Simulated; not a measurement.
# MgHF (built on the sites of a database entry of BaHI), mode at q = (-0.5, -0.5, 0) of 220.8i cm⁻¹, pattern of space group no. 113: energy from the parent against largest atomic shift, fitted and tested on a withheld row

System: MgHF (built on the sites of a database entry of BaHI), mode at q = (-0.5, -0.5, 0) of 220.8i cm⁻¹, pattern of space group no. 113, 4 Mg, 4 H and 4 F in the cell. Cell as run: a = 4.592, b = 4.592, c = 5.038 Å, angles 90.0, 90.0, 90.0°, 12 atoms. From the study “What MgHF (built on the sites of a database entry of BaHI) distorts into”.

Method: DFT PBEsol, scalar-relativistic, plane waves, PAW. Settings shared by all rows: cutoff 420 eV. Each path keeps the symmetry of its pattern, so a lower phase may lie along a pattern not tried. The starting cell was built on a prototype and not taken from a measurement, so the phase need not exist.

Computed values, one withheld:

| largest atomic shift (Å) | energy from the parent (meV/atom) |
| --- | --- |
| 0 | 0.0 |
| 0.04 | -1.1 |
| 0.08 | -4.2 |
| 0.14 | -12.2 |
| 0.22 | -26.8 |
| 0.32 | -43.9 |
| 0.45 | ? |
| 0.6 | 63.9 |

Q: Fit the rows given and predict the energy from the parent at largest atomic shift = 0.45 Å.

**Law.** Measured from the parent, where it is zero, the energy is expanded in even powers of the amplitude, as for a mode whose two signs are alike. In symbols, E = c2 u² + c4 u⁴ + c6 u⁶, with energy from the parent in meV/atom.

**Fit.** Least squares on 6 rows gives c2 = -666.509, c4 = 2314.25 and c6 = 83.956.

```csv
largest atomic shift (Å),computed,fit,computed − fit
0.04,-1.1,-1.06,-0.04
0.08,-4.2,-4.17,-0.03
0.14,-12.2,-12.17,-0.03
0.22,-26.8,-26.83,0.03
0.32,-43.9,-43.89,-0.01
0.6,63.9,63.90,0.00
```

The quadratic term is negative, so the parent is unstable along this mode; the fit's minimum lies at u = 0.378 Å, 47.7 meV/atom down.

**Prediction.** At largest atomic shift = 0.45 Å the law predicts -39.37 meV/atom. The computed value is -40.7 meV/atom, 1.33 below the prediction (3.4 % of it). The row lies between fitted rows, so this is an interpolation. The miss is 52 times the rms residual of the fit, 0.03.

Measured cost of this study's runs, whether or not they are used above (PBEsol, MgHF, cutoff 420 eV), all on 8 threads of AMD EPYC 9R45 (Zen 5), shared host:

| run | atoms | k-mesh | q-mesh | runs | wall time |
| --- | --- | --- | --- | --- | --- |
| SCF | 6 | 6×6×4 | – | 1 | 0.22 s |
| cell relaxation | 6 | 6×6×4 | – | 1 | 1.6 s |
| cell relaxation | 6 | 8×8×6 | – | 2 | 1.9 to 2 s each |
| DFPT phonons and Raman tensors | 6 | 8×8×6 | – | 1 | 33 s |
| DFPT phonons | 6 | 8×8×6 | 4×4×2 | 1 | 59 s |
| SCF | 12 | 6×6×6 | – | 8 | 0.53 to 0.81 s each |

[Logs are printed without paths, hosts, clocks, repeated set-up lines and the standing remarks that a program may print on its own settings, such as how far it seeks lower states.]

[Hosts, paths, dates, database ids (printed as entryN), source tags and the programs' standing remarks are cut or masked in the printed files.]
